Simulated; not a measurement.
# ScCl3 bilayer (AA) in a perpendicular field

Wanted: the out-of-plane response of the ScCl3 bilayer (AA). A positive field points along +c.

Calculated with an electronic-structure code; plane-wave DFT, PBE-D3(BJ), built-in PAW.

## Step 1: Starting point

The cell holds 16 atoms: 12 Cl and 4 Sc. Its edges and angles: a = 6.703 Å, b = 6.702 Å, c = 49.413 Å, α = 90.0°, β = 90.0°, γ = 120.0°. Regions: layer 1: ScCl3, 8 atoms (6 Cl and 2 Sc); layer 2: ScCl3, 8 atoms (6 Cl and 2 Sc). Vacuum lies along c.

## Step 2: Relaxing the slab

The starting cell is a guess, so the in-plane lattice and the atoms are relaxed first, with the slab cut off from its images along the normal.

The input, input.yaml:

```yaml
crystal:
  lattice:
    - [6.7025, 0.0, 0.0]
    - [-3.35125, 5.8045352689, 0.0]
    - [0.0, 0.0, 49.4126800026]
  atoms:
    - { symbol: Cl, position: [0.64, 0.0, 0.4067781792] }
    - { symbol: Cl, position: [0.0, 0.64, 0.4067781792] }
    - { symbol: Cl, position: [0.36, 0.36, 0.4067781792] }
    - { symbol: Sc, position: [0.3333333333, 0.6666666667, 0.4377048563] }
    - { symbol: Sc, position: [0.6666666667, 0.3333333333, 0.4377048563] }
    - { symbol: Cl, position: [0.36, 0.0, 0.4686315334] }
    - { symbol: Cl, position: [0.0, 0.36, 0.4686315334] }
    - { symbol: Cl, position: [0.64, 0.64, 0.4686315334] }
    - { symbol: Cl, position: [0.64, 0.0, 0.5313684666] }
    - { symbol: Cl, position: [0.0, 0.64, 0.5313684666] }
    - { symbol: Cl, position: [0.36, 0.36, 0.5313684666] }
    - { symbol: Sc, position: [0.3333333333, 0.6666666667, 0.5622951437] }
    - { symbol: Sc, position: [0.6666666667, 0.3333333333, 0.5622951437] }
    - { symbol: Cl, position: [0.36, 0.0, 0.5932218208] }
    - { symbol: Cl, position: [0.0, 0.36, 0.5932218208] }
    - { symbol: Cl, position: [0.64, 0.64, 0.5932218208] }
  periodic: [true, true, false]
kpoints:
  mp_grid: { grid: [6, 6, 1] }
hamiltonian:
  xc: pbe
  dispersion: d3bj
scf:
  occupations: { method: fermi_dirac, width: 0.05 }
  convergence: { dr2_threshold: 1.0e-09 }
relax:
  f_tol: 0.004
  max_steps: 90
  cell: {}
output:
  write_potential: true
  write_density: true
  volumetric_format: npy
```

Launch:

```console
> dft run input.yaml --threads 4 --pin off --max-ram 12288MiB --backend cpu --events-out ev --progress --plain --runs-dir out
```

Numbers of over 12 decimals in the logs are rounded to 6 here.

What it wrote:

```text
Warning: relax.cell: scf.convergence.dr2_threshold = 1e-9 eV is looser than the 4.33455066784e-10 eV advised for a relaxation that steers and ends on the stress (1e-10 eV for each atom of the cell: 16, times the square of relax.cell.stress_2d_tol = 0.05 N/m over 19.2 Å (the atoms' height at the walk's start and 5 Å past either face), 2.602e-2 GPa, over a crystal's default 0.05). What an SCF threshold leaves in a stress goes as its square root, and in the free energy as the threshold itself, and one threshold admits the most on a small cell: [figures from the program's tests cut] Set scf.convergence.dr2_threshold to 4.33455066784e-10 eV or tighter. [rest of the remark cut]
Engine: dft, x86_64-unknown-linux-gnu
Pseudopotentials: kind: paw
Pseudopotential: Cl, paw, valence charge 7, recommended cutoff 420 eV (normal), Cl.paw
Pseudopotential: Sc, paw, valence charge 11, recommended cutoff 420 eV (normal), Sc.paw
Functional definition: PBE
  parameter kappa = 0.804
  parameter beta = 0.066725
  exchange = pbe_x(kappa = kappa, mu = beta*pi^2/3)
  correlation = pbe_c(beta = beta)
Crystal: 16 atoms, lattice volume = 1922.395 Å³
Basis set: ecut = 420 eV, 37653 PW (Γ), exchange–correlation on 90×90×720 points (8 copies of the dense FFT grid, shifted against one another)
Bands: 80, of which v1, the nominal top of the filled ones, is band 64 counted from 1 (63 counted from 0)
Symmetry: 12 space group operations
Space group: P-31m (ITA 162), of the structure as read, at distance tolerance 1.2e-4 Å
k-points: 7 of 36
Non-local potential: Cl, projectors of the file, l = 0: 2, l = 1: 2, l = 2: 2
Non-local potential: Sc, projectors of the file, l = 0: 3, l = 1: 2, l = 2: 3, l = 3: 1
PAW form: soft (Blöchl's): semilocal exchange-correlation on the pseudo side does not see the compensation charge
PAW one-centre angular grid: Cl, 110 points (default); XC on 64 Gauss nodes
PAW one-centre angular grid: Sc, 590 points (default); XC on 64 Gauss nodes
Initial density: superposition of atomic densities (neutral atoms: chi_scale 0, normalization atom), corrected by the library's trained network
Initial wavefunctions: pseudopotential atomic-orbital guess
Functional: x = pbe(κ = 0.804, μ = 0.219515), c = pbe(β = 0.066725)
SCF iter   1: F=—  HF=-21532.449704 eV  |F-HF|=—  |Δ(HF+E_count)|=         —  Δρ=5.19e-4  dr2=1.46e-2  ethr=1.77e-3  ⟨swp⟩=7.0  Hψ=2447  notcnv=0
preconditioner: auto → Resta (q_TF=auto, 1.737 Å⁻¹)  ε∞=2.1  [insulator: Δε(μ)=3.267 eV  Ē_g=7.823 eV  σ=0.050 eV  W_gap=1.00  n_scr=152 (ndim 8)  ℏωp=8.3 eV  f_vac=0.743  D(μ)=0.00/eV (n_scr^D=0)  ε∞_Penn≈2.1  vacuum switching on, ρ_ref=4.4e-3 e/Å³]
SCF iter   2: F=—  HF=-21532.451851 eV  |F-HF|=—  |Δ(HF+E_count)|=   2.15e-3  Δρ=3.19e-4  dr2=3.38e-3  ethr=1.14e-5  ⟨swp⟩=2.9  Hψ=1283  notcnv=0  defer=23
SCF iter   3: F=—  HF=-21532.451817 eV  |F-HF|=—  |Δ(HF+E_count)|=   3.47e-5  Δρ=1.50e-4  dr2=2.69e-4  ethr=2.64e-6  ⟨swp⟩=2.1  Hψ=790  notcnv=0  defer=23
SCF iter   4: F=—  HF=-21532.452617 eV  |F-HF|=—  |Δ(HF+E_count)|=   8.01e-4  Δρ=5.57e-5  dr2=8.98e-5  ethr=2.10e-7  ⟨swp⟩=3.4  Hψ=1273  notcnv=0  defer=23
SCF iter   5: F=—  HF=-21532.452689 eV  |F-HF|=—  |Δ(HF+E_count)|=   7.16e-5  Δρ=1.38e-5  dr2=4.95e-6  ethr=7.01e-8  ⟨swp⟩=2.1  Hψ=835  notcnv=0  defer=23
SCF iter   6: F=—  HF=-21532.452399 eV  |F-HF|=—  |Δ(HF+E_count)|=   2.90e-4  Δρ=5.42e-6  dr2=4.52e-7  ethr=3.86e-9  ⟨swp⟩=2.4  Hψ=895  notcnv=0  defer=23
SCF iter   7: F=—  HF=-21532.452400 eV  |F-HF|=—  |Δ(HF+E_count)|=   7.56e-7  Δρ=1.40e-6  dr2=3.85e-8  ethr=3.53e-10  ⟨swp⟩=2.7  Hψ=1141  notcnv=0  defer=23
SCF iter   8: F=—  HF=-21532.452400 eV  |F-HF|=—  |Δ(HF+E_count)|=   1.99e-7  Δρ=2.63e-7  dr2=1.68e-9  ethr=3.01e-11  ⟨swp⟩=2.3  Hψ=907  notcnv=0  defer=23
SCF iter   9: F=-21532.452400 eV  HF=-21532.452400 eV  |F-HF|=7.79e-10  |Δ(HF+E_count)|=   1.15e-8  Δρ=7.73e-8  dr2=1.02e-10  ethr=1.00e-12  ⟨swp⟩=9.1  Hψ=3526  notcnv=0
SCF 1 converged in 9 iterations: F = -21532.452400 eV  dr2 = 1.02e-10
  greatest PAW one-centre occupation: 0.998 electrons in one spin orbital (limit 2), on the Sc atom at site 11 (counted from 0), in its partial waves of l = 0
relax step   1: F+E_penalty+E_count = -21532.45240010 eV  Δ(F+E_penalty+E_count) = +0.000e0 eV  max|allowed force component| = 1.051e0 eV/Å  Δτ_max = 0.0000 Å  P = -7.507 N/m  Ω = 1922.395 Å³  fix = [c, alpha, beta]  reactions: c +0.000 N/m  (9 SCF iters, accepted)
Crystal: 16 atoms, lattice volume = 1861.065 Å³
Basis set: ecut = 420 eV, 36141 PW (Γ), exchange–correlation on 90×90×720 points (8 copies of the dense FFT grid, shifted against one another)
Initial density: handed on by an earlier stage of this run
Initial wavefunctions: those handed on with the density
iter 1 solved again at ethr=1.98e-3 eV; its pass at ethr=3.10e-3 eV (dr2=2.53e0 eV) is discarded
SCF iter   1: F=—  HF=-21534.400700 eV  |F-HF|=—  |Δ(HF+E_count)|=         —  Δρ=6.80e-3  dr2=2.54e0  ethr=1.98e-3  ⟨swp⟩=1.6  Hψ=3125  notcnv=0
preconditioner: auto → Resta (q_TF=auto, 1.746 Å⁻¹)  ε∞=2.0  [insulator: Δε(μ)=3.422 eV  Ē_g=8.273 eV  σ=0.050 eV  W_gap=1.00  n_scr=152 (ndim 8)  ℏωp=8.4 eV  f_vac=0.751  D(μ)=0.00/eV (n_scr^D=0)  ε∞_Penn≈2.0  vacuum switching on, ρ_ref=5.0e-3 e/Å³]
SCF iter   2: F=—  HF=-21533.938292 eV  |F-HF|=—  |Δ(HF+E_count)|=   4.62e-1  Δρ=3.86e-3  dr2=4.19e-1  ethr=1.98e-3  ⟨swp⟩=4.6  Hψ=1183  notcnv=0
SCF iter   3: F=—  HF=-21533.828382 eV  |F-HF|=—  |Δ(HF+E_count)|=   1.10e-1  Δρ=1.23e-3  dr2=2.36e-2  ethr=3.27e-4  ⟨swp⟩=3.0  Hψ=1093  notcnv=0  defer=52
SCF iter   4: F=—  HF=-21533.825065 eV  |F-HF|=—  |Δ(HF+E_count)|=   3.32e-3  Δρ=4.15e-4  dr2=3.90e-3  ethr=1.84e-5  ⟨swp⟩=2.1  Hψ=1059  notcnv=0  defer=56
SCF iter   5: F=—  HF=-21533.824406 eV  |F-HF|=—  |Δ(HF+E_count)|=   6.59e-4  Δρ=1.28e-4  dr2=3.91e-4  ethr=3.04e-6  ⟨swp⟩=2.9  Hψ=1120  notcnv=0  defer=56
SCF iter   6: F=—  HF=-21533.824338 eV  |F-HF|=—  |Δ(HF+E_count)|=   6.88e-5  Δρ=2.59e-5  dr2=1.74e-5  ethr=3.05e-7  ⟨swp⟩=2.7  Hψ=1003  notcnv=0  defer=56
SCF iter   7: F=—  HF=-21533.824377 eV  |F-HF|=—  |Δ(HF+E_count)|=   3.96e-5  Δρ=1.22e-5  dr2=9.51e-6  ethr=1.36e-8  ⟨swp⟩=2.9  Hψ=1010  notcnv=0  defer=56
SCF iter   8: F=—  HF=-21533.824053 eV  |F-HF|=—  |Δ(HF+E_count)|=   3.24e-4  Δρ=3.46e-6  dr2=2.00e-7  ethr=7.43e-9  ⟨swp⟩=2.0  Hψ=773  notcnv=0  defer=56
SCF iter   9: F=—  HF=-21533.824053 eV  |F-HF|=—  |Δ(HF+E_count)|=   1.72e-7  Δρ=1.06e-6  dr2=3.06e-8  ethr=1.56e-10  ⟨swp⟩=3.3  Hψ=1154  notcnv=0  defer=56
[...]
relax step   4: F+E_penalty+E_count = -21534.15405010 eV  Δ(F+E_penalty+E_count) = -4.749e-2 eV  max|allowed force component| = 2.902e-2 eV/Å  Δτ_max = 0.0614 Å  P = -0.165 N/m  Ω = 1740.493 Å³  energy of the carried Pulay correction = +1.763e-3 eV  fix = [c, alpha, beta]  reactions: c -0.000 N/m  (10 SCF iters, accepted)
[...]
relax step   5: F+E_penalty+E_count = -21534.16112279 eV  Δ(F+E_penalty+E_count) = -7.073e-3 eV  max|allowed force component| = 5.874e-3 eV/Å  Δτ_max = 0.0395 Å  P = +0.026 N/m  Ω = 1726.613 Å³  energy of the carried Pulay correction = +1.905e-3 eV  fix = [c, alpha, beta]  reactions: c +0.000 N/m  (9 SCF iters, accepted)
[...]
relax step   6: F+E_penalty+E_count = -21534.16127687 eV  Δ(F+E_penalty+E_count) = -1.541e-4 eV  max|allowed force component| = 1.107e-3 eV/Å  Δτ_max = 0.0078 Å  P = -0.002 N/m  Ω = 1728.140 Å³  energy of the carried Pulay correction = +1.889e-3 eV  fix = [c, alpha, beta]  reactions: c -0.000 N/m  (7 SCF iters, accepted)
[...]
relax step   7: F+E_penalty+E_count = -21534.16129135 eV  Δ(F+E_penalty+E_count) = -1.448e-5 eV  max|allowed force component| = 1.425e-3 eV/Å  Δτ_max = 0.0047 Å  P = +0.009 N/m  Ω = 1727.836 Å³  energy of the carried Pulay correction = +1.892e-3 eV  fix = [c, alpha, beta]  reactions: c +0.000 N/m  (7 SCF iters, accepted)
Initial wavefunctions: pseudopotential atomic-orbital guess (no wavefunctions were taken with the density)
iter 1 solved again at ethr=3.83e-8 eV; its pass at ethr=3.10e-3 eV (dr2=4.90e-5 eV) is discarded
SCF iter   1: F=—  HF=-21534.159771 eV  |F-HF|=—  |Δ(HF+E_count)|=         —  Δρ=4.07e-5  dr2=3.54e-6  ethr=3.83e-8  ⟨swp⟩=6.4  Hψ=5264  notcnv=0
SCF iter   2: F=—  HF=-21534.159470 eV  |F-HF|=—  |Δ(HF+E_count)|=   3.01e-4  Δρ=2.04e-5  dr2=9.01e-7  ethr=2.76e-9  ⟨swp⟩=2.0  Hψ=983  notcnv=0
SCF iter   3: F=—  HF=-21534.159471 eV  |F-HF|=—  |Δ(HF+E_count)|=   1.46e-6  Δρ=2.48e-6  dr2=1.42e-7  ethr=7.04e-10  ⟨swp⟩=2.1  Hψ=985  notcnv=0
SCF iter   4: F=—  HF=-21534.159471 eV  |F-HF|=—  |Δ(HF+E_count)|=   2.37e-8  Δρ=8.69e-7  dr2=1.33e-8  ethr=1.11e-10  ⟨swp⟩=2.9  Hψ=995  notcnv=0
SCF iter   5: F=-21534.159471 eV  HF=-21534.159471 eV  |F-HF|=1.26e-9  |Δ(HF+E_count)|=  7.42e-10  Δρ=2.32e-7  dr2=2.75e-10  ethr=1.00e-12  ⟨swp⟩=11.1  Hψ=4503  notcnv=0
SCF 8 converged in 5 iterations: F = -21534.159471 eV  dr2 = 2.75e-10
relax step   8: F+E_penalty+E_count = -21534.15947143 eV  Δ(F+E_penalty+E_count) = +1.820e-3 eV  max|allowed force component| = 1.498e-3 eV/Å  Δτ_max = 0.0000 Å  P = +0.008 N/m  Ω = 1727.836 Å³  fix = [c, alpha, beta]  reactions: c +0.000 N/m  stress off target by 8.35e-3 N/m on what of the cell is left free  SCF on the basis re-selected at this cell (its energy is not comparable with the rows above)  (5 SCF iters)
basis re-selected at this cell: Δ(F+E_penalty+E_count) = +1.820e-3 eV, ΔP = -0.001 N/m vs the last step (what re-selecting the basis moved, of the pressure what is left beyond the Pulay correction that the steps carried, after the strain that the cell walked since its last selection, with what the two solves' SCF thresholds leave and, on support functions, any second-order correction that the steps lacked; it is no m [...]
WARN: The output density's exchange-correlation potential varies sharply where the density is thin. Do not read a vacuum level from v_tot or v_xc, or from such a field of the output density. On a cell that repeats whose density bears no net charge and no dipole along the vacuum's axis use v_es (v_loc + v_h of the components); under efield.dipole_correction with no amplitude use v_es + v_field, which holds any externa [...]
SCF converged after 5 iterations
Free energy (F): -21534.159471 eV
Harris-Foulkes:  -21534.159471 eV  (|F-HF|=1.26e-9)
Internal energy: -21534.159471 eV  (E = F + TS)
E sigma→0 (E₀):  -21534.159471 eV
Fermi energy:    -6.217892 eV
--- Per-component energies (eV) ---
  E_band       = -2464.302401
  E_kinetic    = 2979.015585
  E_local      = -373825.713204  (includes V_loc(G=0)·N_el)
  E_nonlocal   = 657.207275
  E_hartree    = 185064.505624
  E_xc         = -1707.760064
  E_vxc        = -1987.067207  (∫ρ·V_xc dr)
  E_paw        = -11727.160351  (= ΣΔE_a)
  E_vpaw       = -416.755828  (= ΣTr[D̂ρ^β])
  E_aug_tail   = 0.001124  (compensation charges beyond the density's cutoff)
  E_ewald      = 177028.639111
  E_disp       = -2.894573  (pairwise vdW)
  E_smearing   = -0.000000  (= −TS)
  E_closure    = -0.000000  (closes the sum)
  Σ components = -21534.159471   (vs F -21534.159471, Δ=0.00e0)
--- Forces (eV/Å), atoms counted from 1 ---
  atom   1  Cl     0.00038150    -0.00000000    -0.00055592
  atom   2  Cl    -0.00019075     0.00033039    -0.00055592
  atom   3  Cl    -0.00019075    -0.00033039    -0.00055592
  atom   4  Sc     0.00000000    -0.00000000     0.00029756
  atom   5  Sc    -0.00000000     0.00000000     0.00029756
  atom   6  Cl    -0.00149823     0.00000000    -0.00050869
  atom   7  Cl     0.00074912    -0.00129751    -0.00050869
  atom   8  Cl     0.00074912     0.00129751    -0.00050869
  atom   9  Cl     0.00149823    -0.00000000     0.00050869
  atom  10  Cl    -0.00074912     0.00129751     0.00050869
  atom  11  Cl    -0.00074912    -0.00129751     0.00050869
  atom  12  Sc     0.00000000    -0.00000000    -0.00029756
  atom  13  Sc    -0.00000000     0.00000000    -0.00029756
  atom  14  Cl    -0.00038150     0.00000000     0.00055592
  atom  15  Cl     0.00019075    -0.00033039     0.00055592
  atom  16  Cl     0.00019075     0.00033039     0.00055592
  max |Σ_I F_I| component: 4.01e-18 eV/Å
--- 2D stress c σ (N/m, compression-positive) ---
        0.008345      -0.000000      -0.000000
       -0.000000       0.008345      -0.000000
       -0.000000      -0.000000       0.000000
  P = ½ c Tr σ = 0.0083 N/m
--- Band table (eV; the first three rows and the last of 7) ---
  k-point 0: bands = [... 60 lower, -8.1722, -8.1722, -8.1486, -8.1486, -3.9921, -3.9921, -3.9633, -3.9633, ... 12 higher]
  k-point 1: bands = [... 60 lower, -8.2571, -8.1920, -8.1860, -8.1705, -4.0963, -4.0860, -4.0432, -4.0092, ... 12 higher]
  k-point 2: bands = [... 60 lower, -8.2746, -8.2027, -8.1936, -8.1395, -4.2274, -4.2163, -4.1907, -4.1601, ... 12 higher]
  k-point 6: bands = [... 60 lower, -8.3735, -8.3192, -8.2090, -8.2090, -4.3039, -4.3039, -4.2795, -4.2795, ... 12 higher]
--- Relaxed structure (7 steps of the walk, 7 accepted, 1 SCFs on fresh bases) ---
  F+E_penalty+E_count = -21534.15947143 eV   max|allowed force component| = 1.498e-3 eV/Å   (the final SCF, on the basis selected at the relaxed cell)
  cell:  # Å, volume = 1727.8360 Å³
    - [6.354286, 0.0, 0]
    - [-3.177143, 5.502973, 0]
    - [0, 0, 49.4126800026]
  atoms:
    - { symbol: Cl, position: [0.641594, 0, 0.410789] }
    - { symbol: Cl, position: [-5.551115123125783e-17, 0.641594, 0.410789] }
    - { symbol: Cl, position: [0.358406, 0.358406, 0.410789] }
    - { symbol: Sc, position: [0.333333, 0.666667, 0.439643] }
    - { symbol: Sc, position: [0.666667, 0.333333, 0.439643] }
    - { symbol: Cl, position: [0.354902, 0, 0.468216] }
    - { symbol: Cl, position: [5.551115123125783e-17, 0.354902, 0.468216] }
    - { symbol: Cl, position: [0.645098, 0.645098, 0.468216] }
    - { symbol: Cl, position: [0.645098, 0, 0.531784] }
    - { symbol: Cl, position: [-1.1102230246251565e-16, 0.645098, 0.531784] }
    - { symbol: Cl, position: [0.354902, 0.354902, 0.531784] }
    - { symbol: Sc, position: [0.333333, 0.666667, 0.560357] }
    - { symbol: Sc, position: [0.666667, 0.333333, 0.560357] }
    - { symbol: Cl, position: [0.358406, 0, 0.589211] }
    - { symbol: Cl, position: [2.7755575615628914e-17, 0.358406, 0.589211] }
    - { symbol: Cl, position: [0.641594, 0.641594, 0.589211] }
```

Wall time 2.6 min (4 threads of Intel Xeon Platinum 8375C at 2.90GHz (Ice Lake), shared host); peak memory 4 GiB; 9.4 min of CPU time.

The steps of the relaxation:

| step | energy less that of the first step (eV) | largest force component (eV/Å) | volume (Å³) |
| --- | --- | --- | --- |
| 1 | 0.0000 | 1.0512 | 1922.40 |
| 2 | -1.3717 | 0.4193 | 1861.06 |
| 3 | -1.6542 | 0.0583 | 1791.21 |
| 4 | -1.7017 | 0.0290 | 1740.49 |
| 5 | -1.7087 | 0.0059 | 1726.61 |
| 6 | -1.7089 | 0.0011 | 1728.14 |
| 7 | -1.7089 | 0.0014 | 1727.84 |
| 8* | -1.7071 | 0.0015 | 1727.84 |

Relaxation steps marked * repeat the geometry before them on a plane-wave basis chosen anew for their cell, so energy and pressure can jump there.

The run keeps the 12 symmetry operations that it works with, so distortions that break them were not tested.

| cell as run | before | after | change |
| --- | --- | --- | --- |
| a (Å) | 6.703 | 6.354 | -5.2 % |
| b (Å) | 6.702 | 6.354 | -5.2 % |

The atoms that moved most (Å, along periodic axes as changes of fractional coordinates times the final cell, across vacuum about the mean position):

| atom | dx | dy | dz | length |
| --- | --- | --- | --- | --- |
| Cl1 | 0.010 | 0.000 | 0.198 | 0.198 |
| Cl2 | -0.005 | 0.009 | 0.198 | 0.198 |
| Cl3 | -0.005 | -0.009 | 0.198 | 0.198 |
| Cl16 | 0.005 | 0.009 | -0.198 | 0.198 |
| Cl15 | 0.005 | -0.009 | -0.198 | 0.198 |
| Cl14 | -0.010 | 0.000 | -0.198 | 0.198 |
| Sc12 | 0.000 | 0.000 | -0.096 | 0.096 |
| Sc13 | 0.000 | 0.000 | -0.096 | 0.096 |

This step gave:

```
gap on the k-mesh : 3.783 eV
```

The lattice constant a goes from 6.703 to 6.354 Å.

(Continued in part 2 of 4.)

[Logs are printed without paths, hosts, clocks, repeated set-up lines and the standing remarks that a program may print on its own settings, such as how far it seeks lower states.]

[Hosts, paths, dates, database ids (printed as entryN), source tags and the programs' standing remarks are cut or masked in the printed files.]

[Maps of the electrostatic potential energy from the program leave out the sawtooth potential of an applied field or a dipole correction, so their vacuum need not be flat; planar profiles and work functions include it.]
